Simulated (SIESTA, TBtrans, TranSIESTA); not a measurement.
# 2 W atoms in a Cr chain: electron transport, part 5 of 5

Wanted: T(E) and the current-voltage curve of 2 W atoms in a Cr chain. The current runs along the third cell vector; the first and last atoms are layers of the leads.

SIESTA 5.4.2, TranSIESTA 5.4.2 and TBtrans 5.4.2; LDA, numerical atomic orbitals (SZP), PseudoDojo norm-conserving files converted to PSML; Green functions with half-infinite leads (the session's first sound run).

So far, conductance (G₀): step 4 (transmission at zero bias) 1.48.

**7. The open system under bias**

This step: LDA, numerical atomic orbitals (SZP), PseudoDojo norm-conserving files converted to PSML; open system by non-equilibrium Green functions (TranSIESTA 5.4.2).

The bias moves on to 0.5 V from the last converged density.

Input file DEV.fdf:

```
SystemLabel DEV
NumberOfAtoms 14
NumberOfSpecies 2
%block ChemicalSpeciesLabel
  1 24 Cr
  2 74 W
%endblock ChemicalSpeciesLabel
LatticeConstant 1.0 Ang
%block LatticeVectors
  9.000000 0.000000 0.000000
  0.000000 9.000000 0.000000
  0.000000 0.000000 33.174000
%endblock LatticeVectors
AtomicCoordinatesFormat Ang
%block AtomicCoordinatesAndAtomicSpecies
  4.500000 4.500000 1.200000 1
  4.500000 4.500000 3.600000 1
  4.500000 4.500000 6.000000 1
  4.500000 4.500000 8.400000 1
  4.500000 4.500000 10.800000 1
  4.500000 4.500000 13.200000 1
  4.500000 4.500000 15.462000 2
  4.500000 4.500000 17.712000 2
  4.500000 4.500000 19.974000 1
  4.500000 4.500000 22.374000 1
  4.500000 4.500000 24.774000 1
  4.500000 4.500000 27.174000 1
  4.500000 4.500000 29.574000 1
  4.500000 4.500000 31.974000 1
%endblock AtomicCoordinatesAndAtomicSpecies
%block DM.InitSpin
  1 4.00
  2 4.00
  3 4.00
  4 4.00
  5 4.00
  6 4.00
  9 4.00
  10 4.00
  11 4.00
  12 4.00
  13 4.00
  14 4.00
%endblock DM.InitSpin
XC.Functional LDA
XC.Authors PW92
PAO.BasisSize SZP
PAO.EnergyShift 0.01 Ry
PAO.SplitNorm 0.15
Mesh.Cutoff 300 Ry
ElectronicTemperature 300 K
Spin polarized
MaxSCFIterations 120
SCF.MustConverge true
SCF.DM.Tolerance 0.002
SCF.H.Tolerance 0.03 eV
TS.SCF.DM.Tolerance 0.0001
TS.SCF.H.Tolerance 3.675e-04 Ry
SCF.Mixer.Method Pulay
SCF.Mixer.Weight 0.05
SCF.Mixer.History 4
WriteMullikenPop 1
%block kgrid.MonkhorstPack
  1 0 0 0.0
  0 1 0 0.0
  0 0 5 0.0
%endblock kgrid.MonkhorstPack
%block TS.Elecs
  Left
  Right
%endblock TS.Elecs
%block TS.Elec.Left
  HS ELEC.TSHS
  DM-init bulk
  chemical-potential Left
  semi-inf-direction -A3
  electrode-position 1
  bulk true
  Eta 0.0001 eV
  Out-of-core true
  tbt.Out-of-core false
%endblock TS.Elec.Left
%block TS.Elec.Right
  HS ELEC.TSHS
  DM-init bulk
  chemical-potential Right
  semi-inf-direction +A3
  electrode-position end -1
  bulk true
  Eta 0.0001 eV
  Out-of-core true
  tbt.Out-of-core false
%endblock TS.Elec.Right
%block TS.ChemPots
  Left
  Right
%endblock TS.ChemPots
%block TS.ChemPot.Left
  mu V/2
  contour.eq
    begin
      C-Left
      T-Left
    end
%endblock TS.ChemPot.Left
%block TS.Contour.C-Left
  part circle
  from -100.0 eV + V/2 to -10 kT + V/2
  points 40
  method g-legendre
%endblock TS.Contour.C-Left
%block TS.Contour.T-Left
  part tail
  from prev to inf
  points 10
  method g-fermi
%endblock TS.Contour.T-Left
%block TS.ChemPot.Right
  mu -V/2
  contour.eq
    begin
      C-Right
      T-Right
    end
%endblock TS.ChemPot.Right
%block TS.Contour.C-Right
  part circle
  from -100.0 eV - V/2 to -10 kT - V/2
  points 40
  method g-legendre
%endblock TS.Contour.C-Right
%block TS.Contour.T-Right
  part tail
  from prev to inf
  points 10
  method g-fermi
%endblock TS.Contour.T-Right
TS.Elecs.Neglect.Principal true
TS.Contours.Eq.Pole 2.5 eV
%block TS.Contours.nEq
  neq
%endblock TS.Contours.nEq
%block TS.Contour.nEq.neq
  part line
  from -|V|/2 - 5 kT to |V|/2 + 5 kT
  delta 0.02 eV
  method mid-rule
%endblock TS.Contour.nEq.neq
SaveElectrostaticPotential true
DM.UseSaveDM true
SolutionMethod transiesta
TS.Voltage 0.5 eV
TS.SCF.dQ.Converge false
TS.Contours.nEq.Eta 0.005 eV
```

Started as:

```bash
OMP_NUM_THREADS=1 mpirun -n 4 siesta DEV.fdf > main.scf0.5.out
```

Log:

```text
[set-up: chosen lines alone; mixer, timer, moment and ruler lines and repeats of a warning are left out throughout]
                           *  WELCOME TO SIESTA  *
reinit: Reading from file DEV.fdf
reinit: System Label: DEV
Semicore shell(s) with  8 electrons included in the valence for Cr
Semicore shell(s) with  8 electrons included in the valence for W
# WARNING: This information might be incomplete!
siesta: System type = chain
initatomlists: Number of atoms, orbitals, and projectors:     14   182   280
redata: Spin configuration                          = collinear
redata: Mesh Cutoff                                 =   300.0000 Ry
redata: Max. number of SCF Iter                     =      120
Total number of electrons:   196.000000
siesta: k-grid: Number of k-points = 3
ts: Voltage                                         =    0.5000 Volts
ts: Electronic temperature                          =  300.000000 K
ts: Solution method                                 =    BTD
ts:           >> Electrodes <<
ts: >> Left
ts:   Semi-infinite direction for electrode         = negative wrt. E3
ts:   Chemical shift                                =    0.250000 eV
ts:   Electronic temperature                        =  300.000000 K
ts:   Bulk H, S in electrode region                 =    T
ts: >> Right
ts:   Semi-infinite direction for electrode         = positive wrt. E3
ts:   Chemical shift                                =   -0.250000 eV
ts:   Electronic temperature                        =  300.000000 K
ts:   Bulk H, S in electrode region                 =    T
ts:            >> Residual contour <<
ts:    Number of poles                              =   16
ts:    Number of poles                              =   16
ts:          >> Equilibrium contour <<
ts:         >> non-Equilibrium contour <<
 Left principal cell is perfect!
 Right principal cell is perfect!
Attempting to read DM, EDM from TSDE file... Succeeded...
                     *  WELCOME TO TRANSIESTA  *
InitMesh: MESH = 96 x 96 x 360 = 3317760
InitMesh: Mesh cutoff (required, used) =   300.000   314.456 Ry
[...]
transiesta: Charge distribution, target =    196.00000
Total charge                  [Q]  :    125.50913     70.48682    195.99595
Device                        [D]  :     49.00805     34.36361
Left                          [E1] :    37.62498     17.73428
Left                 / device [C1] :     0.42817      0.20889
Right                         [E2] :    37.62498     17.73428
Right                / device [C2] :     0.40590      0.22207
Other                         [O]  :      0.41705      0.22369
Excess charge                [dQ]  : -4.05163E-03
ts-q:         D        E1        C1        E2        C2         dQ    Qup-Qdn
ts-q:    85.405    55.359     0.636    55.359     0.589  0.199E+01  0.575E+02
[...]
iscf     Eharris(eV)        E_KS(eV)     FreeEng(eV)     dDmax    Ef(eV) dHmax(eV)
ts-scf:    1   -40079.442152   -40110.443854   -40110.443854  0.327750 -3.365555 23.193549
ts-q:    75.960    55.359     0.470    55.359     0.062 -0.815E+01  0.573E+02
ts-scf:    2   -39278.089247   -39929.232415   -39929.232415  0.469870 -3.365555 77.998055
[... further lines left out ...]
ts-scf:  118   -40117.263329   -40116.984496   -40116.984496  0.106582 -3.365555  0.913314
ts-q:    83.308    55.359     0.613    55.359     0.624 -0.951E-01  0.613E+02
ts-scf:  119   -40116.021930   -40116.555566   -40116.555566  0.091599 -3.365555  1.539909
ts-q:    83.274    55.359     0.616    55.359     0.622 -0.129E+00  0.613E+02
ts-scf:  120   -40116.338215   -40116.457443   -40116.457443  0.029065 -3.365555  1.646525
SCF_NOT_CONV: SCF did not converge in maximum number of steps (required).
[...]
Stopping Program from Node:    1
```

It took 83 s on 4 MPI ranks of Arm Neoverse V1, shared host; peak memory 1.2 GiB.

The run stopped without converging, so none of its numbers is a property of the system.

Under bias the cycle did not settle; smaller steps in voltage or gentler mixing are the usual cure. The sweep ends here.

**8. Summary of results**

| Item | Value |
| --- | --- |
| conductance, first run | 1.48 G₀ |

In words: The zero-bias conductance is 1.48 G0; for this first case no current-voltage curve was obtained, because fewer than two biased runs ended. The junction passes 74 % of what the lead's channels allow. Its spin polarisation (up − down)/(up + down) at the Fermi level is 78 %, and it runs from 61 to 89 % within 0.08 eV. The geometry stands as built, unrelaxed; at zero bias the first case bears forces up to 2.6 eV/Å on atoms away from the electrode layers. The leads are evenly spaced chains of single atoms, an idealisation: real ones can dimerise or buckle. Spin-orbit coupling is left out.

[Logs are printed without paths, hosts, clocks, repeated set-up lines and the standing remarks that a program may print on its own settings, such as how far it seeks lower states.]

[Hosts, paths, dates, database ids (printed as entryN), source tags and the programs' standing remarks are cut or masked in the printed files.]

[The hand estimate by Mott's formula is printed only where it lies within 25 % of the full integral.]
